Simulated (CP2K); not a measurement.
# Core excitations of acrylonitrile, part 2 of 3

Aim: the absorption lines of gas-phase acrylonitrile (C K and N K edges), atom by atom, and how they depend on functional, basis and the core-level correction.

CP2K 2026.2; core excitations of acrylonitrile by linear-response TDDFT with core-valence separation.

So far. Step 2 (Geometry): The optimisation converged. Bond lengths (Å): C1–C2 1.343, C2–C3 1.427, C3–N4 1.168, C–H 1.089 to 1.092.

## 4. GW2X correction, C K edge

Level of this step: core excitations by linear-response TDDFT with core-valence separation, all-electron GAPW, PBEh(45%), GW2X correction of the core level (CP2K).

Changed: GW2X switched on. The orbitals of the earlier run with this functional and basis are copied in, so most of the SCF is skipped.

run.inp

```
&GLOBAL
  PROJECT mol
  RUN_TYPE ENERGY
  PRINT_LEVEL LOW
  PREFERRED_DIAG_LIBRARY SCALAPACK
&END GLOBAL
&FORCE_EVAL
  &DFT
    BASIS_SET_FILE_NAME EMSL_BASIS_SETS
    POTENTIAL_FILE_NAME POTENTIAL
    AUTO_BASIS RI_XAS MEDIUM
    CHARGE 0
    &MGRID
      CUTOFF 300
      REL_CUTOFF 50
      NGRIDS 5
    &END MGRID
    &QS
      METHOD GAPW
    &END QS
    &POISSON
      PERIODIC NONE
      PSOLVER WAVELET
    &END POISSON
    &SCF
      SCF_GUESS RESTART
      EPS_SCF 1.0E-07
      MAX_SCF 60
    &END SCF
    &XC
      &XC_FUNCTIONAL
        &HYB_GGA_XC_PBEH
          _BETA 0.45
        &END HYB_GGA_XC_PBEH
      &END XC_FUNCTIONAL
      &HF
        FRACTION 0.45
        &MEMORY
          MAX_MEMORY 3000
        &END MEMORY
      &END HF
    &END XC
    &XAS_TDP
      &DONOR_STATES
        DEFINE_EXCITED BY_INDEX
        ATOM_LIST 1 2 3
        STATE_TYPES 1s 1s 1s
        N_SEARCH 4
        LOCALIZE
      &END DONOR_STATES
      TAMM_DANCOFF T
      N_EXCITED 30
      GRID C 150 200
      &KERNEL
        RI_REGION 3
        &XC_FUNCTIONAL
          &HYB_GGA_XC_PBEH
            _BETA 0.45
          &END HYB_GGA_XC_PBEH
        &END XC_FUNCTIONAL
        &EXACT_EXCHANGE
          FRACTION 0.45
        &END EXACT_EXCHANGE
      &END KERNEL
      &GW2X
      &END GW2X
    &END XAS_TDP
    &LOCALIZE
    &END LOCALIZE
  &END DFT
  &SUBSYS
    &CELL
      ABC 13 13 13
      PERIODIC NONE
    &END CELL
    &TOPOLOGY
      &CENTER_COORDINATES
      &END CENTER_COORDINATES
    &END TOPOLOGY
    &COORD
      C    -1.032363    0.256533   -0.015272
      C     0.099160   -0.466320   -0.037586
      C     1.401162    0.108661    0.058734
      N     2.480120    0.548195    0.137375
      H    -1.016850    1.341457    0.078024
      H    -2.001287   -0.234433   -0.090466
      H     0.070058   -1.554092   -0.130809
    &END COORD
    &KIND C
      BASIS_SET aug-cc-pVDZ
      POTENTIAL ALL
    &END KIND
    &KIND N
      BASIS_SET aug-cc-pVDZ
      POTENTIAL ALL
    &END KIND
    &KIND H
      BASIS_SET aug-cc-pVDZ
      POTENTIAL ALL
    &END KIND
  &END SUBSYS
&END FORCE_EVAL
```

Command:

```
OMP_NUM_THREADS=2 cp2k.psmp -i run.inp -o run.out
```

Numbers of over 12 decimals in the logs are rounded to 6 here.

The program printed:

```text
 [... SCF ...]
 Total energy:                                              -170.650760
 [...]
  # Start of calculations for donor state of type 1s for atom   2 of kind C
    The following localized MO(s) have been associated with the donor state(s)
    based on the overlap with the components of a minimal STO basis:
                                             Spin   MO index     overlap(sum)
                                                1          2          0.98953
    The next best overlap for spin 1 is 0.00000 for MO with index    1
    Mulliken population analysis retricted to the associated MO(s) yields:
                                                  Spin  MO index     charge
                                                     1         2      0.989
    - GW2X correction for donor MO with spin  1 and MO index    2:
                             iteration                convergence (eV)
                                     1                       11.215235
                                     2                        1.796685
                                     3                        0.019395
                                     4                        0.000002
      Final GW2X shift for this donor MO (eV):   6.068350
    Calculations done:
    First singlet XAS excitation energy (eV):                287.397664
    Ionization potentials for XPS (GW2X):                    293.737646
  # Start of calculations for donor state of type 1s for atom   3 of kind C
    The following localized MO(s) have been associated with the donor state(s)
    based on the overlap with the components of a minimal STO basis:
                                             Spin   MO index     overlap(sum)
                                                1          3          0.99564
    The next best overlap for spin 1 is 0.00000 for MO with index    1
    Mulliken population analysis retricted to the associated MO(s) yields:
                                                  Spin  MO index     charge
                                                     1         3      0.996
    - GW2X correction for donor MO with spin  1 and MO index    3:
                             iteration                convergence (eV)
[...]
Final GW2X shift for this donor MO (eV):   6.667142
    Calculations done:
    First singlet XAS excitation energy (eV):                288.524341
    Ionization potentials for XPS (GW2X):                    294.056131
  # Computing the RI 3-center Exchange integrals for batch    2(/   2) of 1 atoms of kind: C
  # Start of calculations for donor state of type 1s for atom   1 of kind C
    The following localized MO(s) have been associated with the donor state(s)
    based on the overlap with the components of a minimal STO basis:
                                             Spin   MO index     overlap(sum)
                                                1          4          0.98870
    The next best overlap for spin 1 is 0.00000 for MO with index    1
    Mulliken population analysis retricted to the associated MO(s) yields:
                                                  Spin  MO index     charge
                                                     1         4      0.988
    - GW2X correction for donor MO with spin  1 and MO index    4:
                             iteration                convergence (eV)
[...]
3                        0.029635
                                     4                        0.000005
      Final GW2X shift for this donor MO (eV):   6.099549
    Calculations done:
    First singlet XAS excitation energy (eV):                286.561346
    Ionization potentials for XPS (GW2X):                    293.396943
  !===========================================================================!
  !     End of TDDFPT driven X-rays absorption spectroscopy calculations      !
  !===========================================================================!
 ENERGY| Total FORCE_EVAL ( QS ) energy [hartree]           -169.776957
```

The job ended after 20 s (2 threads of Arm Neoverse V1, shared host; peak memory 1.3 GiB).

The closing ENERGY line (-169.777 Ha) differs from the SCF total energy (-170.651 Ha); it is printed after the GW2X step and isn't used here.

Against PBEh(45%) in aug-cc-pVDZ, the leading lines move by +6.10 eV (C1, to 286.56), +6.07 eV (C2, to 287.40) and +6.66 eV (C3, to 288.52).

| atom | GW2X shift (eV) | core ionisation energy (eV) | leading line (eV) | term value (eV) |
| --- | --- | --- | --- | --- |
| C1 | 6.10 | 293.40 | 286.56 | 6.84 |
| C2 | 6.07 | 293.74 | 287.40 | 6.34 |
| C3 | 6.67 | 294.06 | 288.52 | 5.54 |

## 5. N K edge, PBEh(45%), aug-cc-pVDZ

One atom of each bonding pattern is excited: N4 (bonded to C).

run.inp, as its differences from that of step 4:

```diff
@@ -45,4 +45,4 @@
         DEFINE_EXCITED BY_INDEX
-        ATOM_LIST 1 2 3
-        STATE_TYPES 1s 1s 1s
+        ATOM_LIST 4
+        STATE_TYPES 1s
         N_SEARCH 4
@@ -52,3 +52,3 @@
       N_EXCITED 30
-      GRID C 150 200
+      GRID N 150 200
       &KERNEL
@@ -64,4 +64,2 @@
       &END KERNEL
-      &GW2X
-      &END GW2X
     &END XAS_TDP
```

The program printed:

```text
 [... SCF ...]
 Total energy:                                              -170.650760
 [...]
  # Start of calculations for donor state of type 1s for atom   4 of kind N
    The following localized MO(s) have been associated with the donor state(s)
    based on the overlap with the components of a minimal STO basis:
                                             Spin   MO index     overlap(sum)
                                                1          1          0.99407
    The next best overlap for spin 1 is 0.00000 for MO with index    1
    Mulliken population analysis retricted to the associated MO(s) yields:
                                                  Spin  MO index     charge
                                                     1         1      0.994
    Calculations done:
    First singlet XAS excitation energy (eV):                394.998416
  !===========================================================================!
  !     End of TDDFPT driven X-rays absorption spectroscopy calculations      !
  !===========================================================================!
 ENERGY| Total FORCE_EVAL ( QS ) energy [hartree]           -170.650760
```

Run time: 12 s. Hardware: 2 threads; peak memory 1.3 GiB; 18 s of CPU time.

119 basis functions. The leading line of an atom is its first one with 35 % of the strongest within 2.5 eV of its lowest line over the strength cut. The first lines with a strength over 0.0015, states within 0.01 eV together:

| atom | energy (eV) | states | strength, one atom |
| --- | --- | --- | --- |
| N4 (bonded to C) | 395.00 | 1 | 0.0464 |
|  | 395.71 | 1 | 0.0551 |
|  | 400.13 | 1 | 0.0095 |
|  | 401.06 | 1 | 0.0033 |
|  | 401.76 | 1 | 0.0048 |
|  | 402.73 | 2 | 0.0031 |
|  | 403.95 | 1 | 0.0038 |

On this uncorrected scale the thresholds (GW2X ionisation energy less its shift, from the run below) lie at N4 400.9 eV; lines above them are discretised continuum.

Broadened with Gaussians of full width 0.5 eV, alike atoms added (oscillator strength per eV; rows of zeros left out):

```
E (eV)    sum
394.50  0.006
394.75  0.044
395.00  0.088
395.25  0.053
395.50  0.069
395.75  0.102
396.00  0.040
396.25  0.004
399.25  0.001
399.50  0.001
399.75  0.004
400.00  0.016
400.25  0.016
400.50  0.004
400.75  0.003
401.00  0.007
401.25  0.006
401.50  0.006
401.75  0.012
402.00  0.010
402.25  0.005
402.50  0.006
402.75  0.007
403.00  0.004
403.25  0.002
403.50  0.004
403.75  0.012
404.00  0.021
404.25  0.011
404.50  0.007
404.75  0.009
405.00  0.011
405.25  0.016
405.50  0.010
405.75  0.002
406.75  0.002
407.00  0.008
407.25  0.014
407.50  0.008
407.75  0.001
408.25  0.002
408.50  0.007
```

## 6. GW2X correction, N K edge

Changed: GW2X switched on. The orbitals of the earlier run with this functional and basis are copied in, so most of the SCF is skipped.

run.inp, as its differences from that of step 5:

```diff
@@ -64,2 +64,4 @@
       &END KERNEL
+      &GW2X
+      &END GW2X
     &END XAS_TDP
```

The program printed:

```text
 [... SCF ...]
 Total energy:                                              -170.650760
 [...]
  # Start of calculations for donor state of type 1s for atom   4 of kind N
    The following localized MO(s) have been associated with the donor state(s)
    based on the overlap with the components of a minimal STO basis:
                                             Spin   MO index     overlap(sum)
                                                1          1          0.99407
[...]
4                        0.000090
      Final GW2X shift for this donor MO (eV):   5.310819
    Calculations done:
    First singlet XAS excitation energy (eV):                400.309235
    Ionization potentials for XPS (GW2X):                    406.188289
  !===========================================================================!
  !     End of TDDFPT driven X-rays absorption spectroscopy calculations      !
  !===========================================================================!
 ENERGY| Total FORCE_EVAL ( QS ) energy [hartree]           -169.776957
```

Elapsed: 13 s, on 2 threads; peak memory 1.3 GiB; 20 s of CPU time.

The closing ENERGY line (-169.777 Ha) differs from the SCF total energy (-170.651 Ha); it is printed after the GW2X step and isn't used here.

Against PBEh(45%) in aug-cc-pVDZ, the leading line moves by +5.31 eV, to 400.31 eV.

```csv
atom,GW2X shift (eV),core ionisation energy (eV),leading line (eV),term value (eV)
N4,5.31,406.19,400.31,5.88
```

## 7. Another functional, N K edge

Changed: functional from PBEh(45%) to PBEh(60%).

run.inp, as its differences from that of step 5:

```diff
@@ -25,3 +25,3 @@
     &SCF
-      SCF_GUESS RESTART
+      SCF_GUESS ATOMIC
       EPS_SCF 1.0E-07
@@ -32,3 +32,3 @@
         &HYB_GGA_XC_PBEH
-          _BETA 0.45
+          _BETA 0.60
         &END HYB_GGA_XC_PBEH
@@ -36,3 +36,3 @@
       &HF
-        FRACTION 0.45
+        FRACTION 0.6
         &MEMORY
@@ -57,3 +57,3 @@
           &HYB_GGA_XC_PBEH
-            _BETA 0.45
+            _BETA 0.60
           &END HYB_GGA_XC_PBEH
@@ -61,3 +61,3 @@
         &EXACT_EXCHANGE
-          FRACTION 0.45
+          FRACTION 0.6
         &END EXACT_EXCHANGE
```

The program printed:

```text
 [... SCF ...]
 Total energy:                                              -170.659064
 [...]
  # Start of calculations for donor state of type 1s for atom   4 of kind N
    The following localized MO(s) have been associated with the donor state(s)
    based on the overlap with the components of a minimal STO basis:
                                             Spin   MO index     overlap(sum)
                                                1          1          0.99501
    The next best overlap for spin 1 is 0.00000 for MO with index    1
    Mulliken population analysis retricted to the associated MO(s) yields:
                                                  Spin  MO index     charge
                                                     1         1      0.995
    Calculations done:
    First singlet XAS excitation energy (eV):                399.896704
  !===========================================================================!
  !     End of TDDFPT driven X-rays absorption spectroscopy calculations      !
  !===========================================================================!
 ENERGY| Total FORCE_EVAL ( QS ) energy [hartree]           -170.659064
```

Run time: 55 s. Hardware: 2 threads; peak memory 1.3 GiB; 89 s of CPU time.

Against PBEh(45%) in aug-cc-pVDZ, the leading line moves by +4.90 eV, to 399.90 eV; the strength of N4's goes from 0.0464 to 0.0561. The next line of N4 over the strength cut lies 0.47 eV higher, against 0.71.

## 8. Another basis, C K edge

Changed: basis from aug-cc-pVDZ to aug-pc-1.

run.inp

```
&GLOBAL
  PROJECT mol
  RUN_TYPE ENERGY
  PRINT_LEVEL LOW
  PREFERRED_DIAG_LIBRARY SCALAPACK
&END GLOBAL
&FORCE_EVAL
  &DFT
    BASIS_SET_FILE_NAME EMSL_BASIS_SETS
    POTENTIAL_FILE_NAME POTENTIAL
    AUTO_BASIS RI_XAS MEDIUM
    CHARGE 0
    &MGRID
      CUTOFF 300
      REL_CUTOFF 50
      NGRIDS 5
    &END MGRID
    &QS
      METHOD GAPW
    &END QS
    &POISSON
      PERIODIC NONE
      PSOLVER WAVELET
    &END POISSON
    &SCF
      SCF_GUESS ATOMIC
      EPS_SCF 1.0E-07
      MAX_SCF 60
    &END SCF
    &XC
      &XC_FUNCTIONAL
        &HYB_GGA_XC_PBEH
          _BETA 0.45
        &END HYB_GGA_XC_PBEH
      &END XC_FUNCTIONAL
      &HF
        FRACTION 0.45
        &MEMORY
          MAX_MEMORY 3000
        &END MEMORY
      &END HF
    &END XC
    &XAS_TDP
      &DONOR_STATES
        DEFINE_EXCITED BY_INDEX
        ATOM_LIST 1 2 3
        STATE_TYPES 1s 1s 1s
        N_SEARCH 4
        LOCALIZE
      &END DONOR_STATES
      TAMM_DANCOFF T
      N_EXCITED 30
      GRID C 150 200
      &KERNEL
        RI_REGION 3
        &XC_FUNCTIONAL
          &HYB_GGA_XC_PBEH
            _BETA 0.45
          &END HYB_GGA_XC_PBEH
        &END XC_FUNCTIONAL
        &EXACT_EXCHANGE
          FRACTION 0.45
        &END EXACT_EXCHANGE
      &END KERNEL
    &END XAS_TDP
    &LOCALIZE
    &END LOCALIZE
  &END DFT
  &SUBSYS
    &CELL
      ABC 13 13 13
      PERIODIC NONE
    &END CELL
    &TOPOLOGY
      &CENTER_COORDINATES
      &END CENTER_COORDINATES
    &END TOPOLOGY
    &COORD
      C    -1.032363    0.256533   -0.015272
      C     0.099160   -0.466320   -0.037586
      C     1.401162    0.108661    0.058734
      N     2.480120    0.548195    0.137375
      H    -1.016850    1.341457    0.078024
      H    -2.001287   -0.234433   -0.090466
      H     0.070058   -1.554092   -0.130809
    &END COORD
    &KIND C
      BASIS_SET aug-pc-1
      POTENTIAL ALL
    &END KIND
    &KIND N
      BASIS_SET aug-pc-1
      POTENTIAL ALL
    &END KIND
    &KIND H
      BASIS_SET aug-pc-1
      POTENTIAL ALL
    &END KIND
  &END SUBSYS
&END FORCE_EVAL
```

The program printed:

```text
 [... SCF ...]
 Total energy:                                              -170.602692
 [...]
  # Start of calculations for donor state of type 1s for atom   2 of kind C
    The following localized MO(s) have been associated with the donor state(s)
    based on the overlap with the components of a minimal STO basis:
                                             Spin   MO index     overlap(sum)
                                                1          2          0.99051
[...]
Mulliken population analysis retricted to the associated MO(s) yields:
                                                  Spin  MO index     charge
                                                     1         4      0.993
    Calculations done:
    First singlet XAS excitation energy (eV):                280.172682
  !===========================================================================!
  !     End of TDDFPT driven X-rays absorption spectroscopy calculations      !
  !===========================================================================!
 ENERGY| Total FORCE_EVAL ( QS ) energy [hartree]           -170.602692
```

It took 56 s on 2 threads; peak memory 1.4 GiB; 93 s of CPU time.

Against PBEh(45%) in aug-cc-pVDZ, the leading lines move by -0.29 eV (C1, to 280.17), -0.29 eV (C2, to 281.04) and -0.29 eV (C3, to 281.57); the strength of C1's goes from 0.0547 to 0.0574.

| atom | energy (eV) | states | strength, one atom |
| --- | --- | --- | --- |
| C1 (bonded to C and 2 H) | 280.17 | 1 | 0.0574 |
|  | 284.57 | 1 | 0.0054 |
|  | 285.18 | 1 | 0.0214 |
|  | 285.82 | 1 | 0.0048 |
| C2 (bonded to 2 C and H) | 281.04 | 1 | 0.0445 |
|  | 284.66 | 1 | 0.0074 |
|  | 285.72 | 1 | 0.0021 |
|  | 285.93 | 1 | 0.0118 |
| C3 (bonded to C and N) | 281.57 | 1 | 0.0329 |
|  | 282.18 | 1 | 0.0586 |
|  | 285.22 | 2 | 0.0367 |
|  | 287.08 | 1 | 0.0042 |

[end of part 2 of 3]

[Banner, clock and machine lines of the logs are left out without a mark of their own.]

[Logs are printed without paths, hosts, clocks, repeated set-up lines and the standing remarks that a program may print on its own settings, such as how far it seeks lower states.]

[Hosts, paths, dates, database ids (printed as entryN), source tags and the programs' standing remarks are cut or masked in the printed files.]
